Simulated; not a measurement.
**How much does Ni in Cu(100), 2x2 scatter?**

Aim: the resistance that Ni in Cu(100), 2x2 adds to the host.

Calculated with an electronic-structure code; plane-wave DFT, PBE, PAW files, collinear spin; ballistic transport by layer matching (Landauer), zero bias; PAW set soft_1, in the first sound run; inputs show where later runs differ.

Most raw output is cut from this account.

### Step 1. Starting point

The cell holds 56 atoms: 55 Cu and 1 Ni. Cell: a = 5.112 Å, b = 5.112 Å, c = 25.305 Å, α = 90.0°, β = 90.0°, γ = 90.0°. It derives from Cu. Regions: lead, 32 atoms (32 Cu); scattering region, 24 atoms (23 Cu and 1 Ni). The structure is stacked along c, and the current runs across the ab planes.

### Step 2. Transmission at ideal sites

The defect sits in one plane of the supercell, all atoms on ideal sites; the layers about the cell's end are the lead. The mesh across the current, 10×10, is finer than the density's, because channels open and close sharply across the zone. Energies from -0.1 to 0.1 eV in steps of 0.05 eV are too few for the program's thermal sum, so it prints no conductance; for a metal the transmission near the Fermi level serves, at a fraction of the cost.

The input, input.yaml:

```yaml
crystal:
  lattice:
    - [5.1123254594, 0.0, 0.0]
    - [0.0, 5.1123254594, 0.0]
    - [0.0, 0.0, 25.30472]
  atoms:
    - { symbol: Cu, position: [0.0, 0.0, 0.0357142857] }
    - { symbol: Cu, position: [0.0, 0.5, 0.0357142857] }
    - { symbol: Cu, position: [0.5, 0.0, 0.0357142857] }
    - { symbol: Cu, position: [0.5, 0.5, 0.0357142857] }
    - { symbol: Cu, position: [0.25, 0.25, 0.1071428571] }
    - { symbol: Cu, position: [0.25, 0.75, 0.1071428571] }
    - { symbol: Cu, position: [0.75, 0.25, 0.1071428571] }
    - { symbol: Cu, position: [0.75, 0.75, 0.1071428571] }
[... 44 atom lines left out ...]
    - { symbol: Cu, position: [0.25, 0.25, 0.9642857143] }
    - { symbol: Cu, position: [0.25, 0.75, 0.9642857143] }
    - { symbol: Cu, position: [0.75, 0.25, 0.9642857143] }
    - { symbol: Cu, position: [0.75, 0.75, 0.9642857143] }
magnetization:
  spin_polarized: true
kpoints:
  mp_grid: { grid: [4, 4, 1] }
hamiltonian:
  xc: pbe
  pseudopotentials: { kind: paw, paw: { folder: soft_1 } }
scf:
  occupations: { method: fermi_dirac, width: 0.1 }
output:
  transmission: { leads: [[0, 4]], kmesh: [10, 10], e_range: [-0.1, 0.1], de: 0.05 }
  write_potential: true
  write_density: true
  volumetric_format: npy
  elf: true
```

Launch:

```console
dft run input.yaml --threads 8 --pin off --max-ram 15360MiB --backend cpu --events-out ev --progress --plain --runs-dir out
```

Wall time 15 min (8 threads of Arm Neoverse N1, shared host); peak memory 9.5 GiB; 1.7 h of CPU time.

Numbers from this step:

| Item | Value |
| --- | --- |
| free energy | -370224.6869 eV |
| energy at zero smearing | -370224.3493 eV |
| Fermi energy | 16.39 eV |
| cell area | 26.14 Å² |
| transmission, spin up | 3.441 |
| transmission, spin down | 3.441 |
| open channels, spin up | 3.65 |
| open channels, spin down | 3.65 |
| step of the lead's potential | 2.1 meV |

Per spin. The transmission, zone mean, T up = T down by energy, zero at the Fermi level:

```
energy (eV)  transmission, zone mean, T up = T down
    -0.1000                                    3.36
    -0.0500                                    3.40
     0.0000                                    3.44
     0.0500                                    3.47
     0.1000                                    3.48
```

Per spin. Table of open channels, zone mean, lead up = lead down by energy, zero at the Fermi level:

```
energy (eV)  open channels, zone mean, lead up = lead down
    -0.1000                                           3.57
    -0.0500                                           3.57
     0.0000                                           3.65
     0.0500                                           3.65
     0.1000                                           3.65
```

Transmission over k1 and k2. At 0.0000 eV from the Fermi level, spin up.

Ten even steps from '_' (0.99) to '@' (3.95):
```
@@@@@@@@@@==@@@@@@@@
@@@@@@@@@@**@@@@@@@@
@@@@@@@@**--**@@@@@@
@@@@@@****--****@@@@
--==**----__----**==
@@@@@@****--****@@@@
@@@@@@@@**--**@@@@@@
@@@@@@@@@@**@@@@@@@@
@@@@@@@@@@==@@@@@@@@
@@@@@@@@@@--@@@@@@@@
```
Columns: k1 (b1) from -0.5 to 0.4; rows upwards: k2 (b2) from -0.5 to 0.4.

Open channels over k1 and k2. At 0.0000 eV from the Fermi level, spin up.

Ten even steps from '_' (1.00) to '@' (4.00):
```
@@@@@@@@@@@@@@@@@@@@
@@@@@@@@@@@@@@@@@@@@
@@@@@@@@**--**@@@@@@
@@@@@@****--****@@@@
--@@@@----__----@@@@
@@@@@@****--****@@@@
@@@@@@@@**--**@@@@@@
@@@@@@@@@@@@@@@@@@@@
@@@@@@@@@@@@@@@@@@@@
@@@@@@@@@@--@@@@@@@@
```
Columns: k1 (b1) from -0.5 to 0.4; rows upwards: k2 (b2) from -0.5 to 0.4.

Transmission over k1 and k2. At 0.0000 eV from the Fermi level, spin down.

Ten even steps from '_' (0.99) to '@' (3.95):
```
@@@@@@@@@@==@@@@@@@@
@@@@@@@@@@**@@@@@@@@
@@@@@@@@**--**@@@@@@
@@@@@@****--****@@@@
--==**----__----**==
@@@@@@****--****@@@@
@@@@@@@@**--**@@@@@@
@@@@@@@@@@**@@@@@@@@
@@@@@@@@@@==@@@@@@@@
@@@@@@@@@@--@@@@@@@@
```
Columns: k1 (b1) from -0.5 to 0.4; rows upwards: k2 (b2) from -0.5 to 0.4.

Open channels over k1 and k2. At 0.0000 eV from the Fermi level, spin down.

Ten even steps from '0' (1.00) to '9' (4.00):
```
9999999999
9999999999
9999636999
9996636699
3993303399
9996636699
9999636999
9999999999
9999999999
9999939999
```
Columns: k1 (b1) from -0.5 to 0.4; rows upwards: k2 (b2) from -0.5 to 0.4.

Valence density in the ca plane at fractional y = 0.250, with atoms of Cu and Ni within 0.2 Å of it. It is the smooth field of the valence electrons, not physical close to the nuclei.

Ten steps, logarithmic in the rise over the least value, from '0' (0 e/Å³) to '9' (42 e/Å³), each cell a mean:
```
00000100000000010000000011000000001100000000
00024420000002442000000244200000024420000002
00148951000015895100001588510000158851000014
00159961000015996100001599610000159961000015
00036741000003663100000366410000036631000013
00012210000001221000000122100000012210000001
00000000000000000000000000000000000000000000
00000100000000010000000011000000001100000000
00024420000002442000000244200000024420000002
00148951000015895100001588510000158851000014
00159961000015996100001599610000159961000015
00036741000003663100000366410000036631000013
00012210000001221000000122100000012210000001
00000000000000000000000000000000000000000000
```
Columns run along c (16.0 Å, from fractional 0.18 to 0.82 of the cell), rows up along a (5.1 Å). Atoms in or near the plane, at fractional coordinates: Cu at (0.25, 0.25), Cu at (0.25, 0.75), Cu at (0.39, 0.25), Cu at (0.39, 0.75), Ni at (0.54, 0.25), Cu at (0.54, 0.75), Cu at (0.68, 0.25), Cu at (0.68, 0.75).

Electrostatic potential energy in the ca plane at fractional y = 0.250, with atoms of Cu and Ni within 0.2 Å of it. With pseudopotentials it is smooth inside the atoms' cores, unlike the true potential.

Ten even steps from '0' (-51 eV) to '9' (19 eV), each cell a mean:
```
99998899999999889999999988999999998899999999
99974469999997446999999744699999974479999997
99840038999984003899998400389999830038999983
99830027999983002799998300279999830027999983
99852258999985225899998522589999952258999985
99987789999998778999999877899999987789999998
99999999999999999999999999999999999999999999
99998899999999889999999988999999998899999999
99974469999997446999999766799999974479999997
99840038999984003899998689689999830038999983
99830027999983002799998699779999830027999983
99852258999985225899998677689999952258999985
99987789999998778999999877899999987789999998
99999999999999999999999999999999999999999999
```
Columns run along c (16.0 Å, from fractional 0.18 to 0.82 of the cell; values clipped at the 3rd and 97th percentile), rows up along a (5.1 Å). Atoms in or near the plane, at fractional coordinates: Cu at (0.25, 0.25), Cu at (0.25, 0.75), Cu at (0.39, 0.25), Cu at (0.39, 0.75), Ni at (0.54, 0.25), Cu at (0.54, 0.75), Cu at (0.68, 0.25), Cu at (0.68, 0.75).

ELF of down spins in the ca plane at fractional y = 0.250, with atoms of Cu and Ni within 0.2 Å of it. It is the smooth field of the valence electrons, not physical close to the nuclei.

Values, 8 rows by 16 columns, each cell a mean:
```
0.24 0.18 0.21 0.24 0.24 0.17 0.24 0.23 0.21 0.19 0.24 0.24 0.18 0.22 0.23 0.23
0.21 0.31 0.21 0.24 0.18 0.36 0.18 0.23 0.22 0.30 0.21 0.20 0.34 0.18 0.24 0.18
0.22 0.23 0.19 0.24 0.19 0.25 0.19 0.23 0.19 0.23 0.22 0.21 0.25 0.18 0.24 0.18
0.25 0.21 0.24 0.23 0.26 0.20 0.25 0.23 0.24 0.22 0.25 0.25 0.20 0.25 0.23 0.25
0.24 0.18 0.21 0.24 0.24 0.17 0.24 0.24 0.21 0.20 0.25 0.24 0.18 0.22 0.23 0.23
0.22 0.31 0.21 0.24 0.18 0.36 0.18 0.23 0.37 0.52 0.22 0.20 0.34 0.18 0.24 0.18
0.22 0.23 0.19 0.24 0.19 0.25 0.19 0.24 0.30 0.39 0.23 0.21 0.25 0.18 0.24 0.18
0.25 0.21 0.24 0.23 0.26 0.20 0.26 0.23 0.24 0.22 0.25 0.25 0.20 0.25 0.23 0.25
```
Columns run along c (16.0 Å, from fractional 0.18 to 0.82 of the cell), rows up along a (5.1 Å). Atoms in or near the plane, at fractional coordinates: Cu at (0.25, 0.25), Cu at (0.25, 0.75), Cu at (0.39, 0.25), Cu at (0.39, 0.75), Ni at (0.54, 0.25), Cu at (0.54, 0.75), Cu at (0.68, 0.25), Cu at (0.68, 0.75).

Nearest the Fermi level spin up passes 3.44 of 3.65 channels of the lower lead and spin down 3.44 of 3.65.

### Step 3. Resistance at ideal sites

This step: plane-wave DFT, PBE, PAW files, collinear spin; ballistic transport by layer matching (Landauer), zero bias; area resistance of the defect plane and resistivity an atomic per cent; PAW set soft_1.

Numbers from this step:

| Quantity | Value |
| --- | --- |
| area resistance | 0.05033 fΩ m² |
| T over the leads' mean channel count | 0.9487 |
| spin asymmetry γ | 9.45e-6 (R down - R up) / (R down + R up) |
| resistivity per at.% scaled from this dense plane, with the factor 3/4 for isotropic scattering | 0.8353 µΩ cm |

Averaged over the energies near the Fermi level, 94.9 % of the channels pass, which makes 0.0503 fΩ m².

By hand, with means over the energies near the Fermi level: RA per spin = A (h/e²)(1/T − ½[1/N₁ + 1/N₂]); spin up: 26.14×10⁻²⁰ m² × 25 813 Ω × (1/3.438 − ½[1/3.623 + 1/3.623]) = 0.101 fΩ m²; spin down: 26.14×10⁻²⁰ m² × 25 813 Ω × (1/3.438 − ½[1/3.623 + 1/3.623]) = 0.101 fΩ m². The spins conduct in parallel, so 1/RA = 1/0.101 + 1/0.101 and RA = 0.0503 fΩ m²; γ = (0.101 − 0.101)/(0.101 + 0.101) = 0.

### Step 4. Relaxing the neighbours

The neighbours of the defect are let go while the lead's layers stay on their sites, since a lead must repeat to 0.01 Å.

This step: plane-wave DFT, PBE, PAW files, collinear spin; relaxation with the lead's layers held; PAW set soft_1.

Edit input.yaml of step 2 so:

```diff
@@ -71,7 +71,6 @@
   occupations: { method: fermi_dirac, width: 0.1 }
-output:
-  transmission: { leads: [[0, 4]], kmesh: [10, 10], e_range: [-0.1, 0.1], de: 0.05 }
-  write_potential: true
-  write_density: true
-  volumetric_format: npy
-  elf: true
+relax:
+  f_tol: 0.03
+  max_steps: 40
+  constraints:
+    - { sites: [0, 1, 2, 3, 4, 5, 6, 7, 8, 9, 10, 11, 12, 13, 14, 15, 40, 41, 42, 43, 44, 45, 46, 47, 48, 49, 50, 51, 52, 53, 54, 55] }
```

Wall time 27 min (8 threads); peak memory 7.4 GiB.

Step by step:

```
step  energy less that of the first step (eV)  largest force component (eV/Å)
   1                                   0.0000                          0.0643
   2                                  -0.0031                          0.0396
   3                                  -0.0051                          0.0029
```

The atoms that moved most (Å):

```
atom      dx      dy      dz  length
Cu28  -0.005  -0.005   0.013   0.015
Cu26   0.005  -0.005   0.013   0.015
Cu27  -0.005   0.005   0.013   0.015
Cu25   0.005   0.005   0.013   0.015
Cu24   0.000   0.000   0.015   0.015
Cu36  -0.005  -0.005  -0.009   0.012
Cu34   0.005  -0.005  -0.009   0.012
Cu35  -0.005   0.005  -0.009   0.012
```

This step gave:

```
free energy             : -370224.6921 eV
energy at zero smearing : -370224.3539 eV
```

The largest force component on a free atom ends at 0.0029 eV/Å, under the tolerance of 0.03, after 3 steps.

### Step 5. Transmission after relaxation, relaxed yes

The transmission is solved again on the relaxed atoms.

This step: plane-wave DFT, PBE, PAW files, collinear spin; ballistic transport by layer matching (Landauer), zero bias; PAW set soft_1.

The input, input.yaml:

```yaml
crystal:
  lattice:
    - [5.1123254594, 0.0, 0.0]
    - [0.0, 5.1123254594, 0.0]
    - [0.0, 0.0, 25.30472]
  atoms:
    - { symbol: Cu, position: [0.0, 0.0, 0.0357142857] }
    - { symbol: Cu, position: [0.0, 0.5, 0.0357142857] }
    - { symbol: Cu, position: [0.5, 0.0, 0.0357142857] }
    - { symbol: Cu, position: [0.5, 0.5, 0.0357142857] }
    - { symbol: Cu, position: [0.25, 0.25, 0.1071428571] }
    - { symbol: Cu, position: [0.25, 0.75, 0.1071428571] }
    - { symbol: Cu, position: [0.75, 0.25, 0.1071428571] }
    - { symbol: Cu, position: [0.75, 0.75, 0.1071428571] }
[... 44 atom lines left out ...]
    - { symbol: Cu, position: [0.25, 0.25, 0.9642857143] }
    - { symbol: Cu, position: [0.25, 0.75, 0.9642857143] }
    - { symbol: Cu, position: [0.75, 0.25, 0.9642857143] }
    - { symbol: Cu, position: [0.75, 0.75, 0.9642857143] }
magnetization:
  spin_polarized: true
kpoints:
  mp_grid: { grid: [4, 4, 1] }
hamiltonian:
  xc: pbe
  pseudopotentials: { kind: paw, paw: { folder: soft_1 } }
scf:
  occupations: { method: fermi_dirac, width: 0.1 }
output:
  transmission: { leads: [[0, 4]], kmesh: [8, 8], e_range: [-0.05, 0.05], de: 0.05 }
  write_potential: true
  write_density: true
  volumetric_format: npy
```

It took 17 min on 8 threads; peak memory 7.5 GiB.

This step gave:

```
transmission, spin up        : 3.465
transmission, spin down      : 3.465
open channels, spin up       : 3.703
open channels, spin down     : 3.703
step of the lead's potential : 2.5 meV
```

Per spin. The transmission, zone mean, T up = T down by energy, zero at the Fermi level:

```csv
energy (eV),"transmission, zone mean, T up = T down"
-0.0500,3.39
0.0000,3.46
0.0500,3.48
```

Nearest the Fermi level spin up passes 3.46 of 3.70 channels of the lower lead and spin down 3.46 of 3.70.

### Step 6. Resistance after relaxation

This step: plane-wave DFT, PBE, PAW files, collinear spin; ballistic transport by layer matching (Landauer), zero bias; area resistance of the defect plane and resistivity an atomic per cent; PAW set soft_1.

Numbers from this step:

```
area resistance                                                                                 : 0.05852 fΩ m²
T over the leads' mean channel count                                                            : 0.9403
spin asymmetry γ                                                                                : 8.11e-6 (R down - R up) / (R down + R up)
resistivity per at.% scaled from this dense plane, with the factor 3/4 for isotropic scattering : 0.9713 µΩ cm
```

Averaged over the energies near the Fermi level, 94.0 % of the channels pass, which makes 0.0585 fΩ m², against 0.0503 on ideal sites.

### Step 7. Summary of results

```yaml
share_of_channels_that_pass_rigid: 0.949
area_resistance_rigid: 0.0503 fΩ m²
resistivity_per_at_from_the_area_resistance_times_3_over_4_rigid: 0.835 µΩ cm
share_of_channels_that_pass_relaxed: 0.940
area_resistance_relaxed: 0.0585 fΩ m²
resistivity_per_at_from_the_area_resistance_times_3_over_4_relaxed: 0.971 µΩ cm
```

In words: The plane of defects adds 0.059 fΩ m². Scaled to one atomic per cent that is 1.3 µΩ cm as it stands and 0.97 with the factor 3/4 for isotropic scattering on a spherical Fermi surface. These are rough estimates of the dilute value, not bounds. One Ni in each 2x2 cell reflects 6.0 % of the lead's channels. The relaxed cell differs by 16 % in resistance; between the two runs the lead's own channel count goes from 7.25 to 7.32, so sampling may have a part in it. The run was started with a moment but lost it, so both spins scatter alike. The defects form a dense periodic sheet that scatters coherently, unlike a dilute random alloy. T and N are means over the solved energies nearest the Fermi level. One magnetic start was tried, and the two spins conduct in parallel without mixing.

[Logs are printed without paths, hosts, clocks, repeated set-up lines and the standing remarks that a program may print on its own settings, such as how far it seeks lower states.]

[Hosts, paths, dates, database ids (printed as entryN), source tags and the programs' standing remarks are cut or masked in the printed files.]
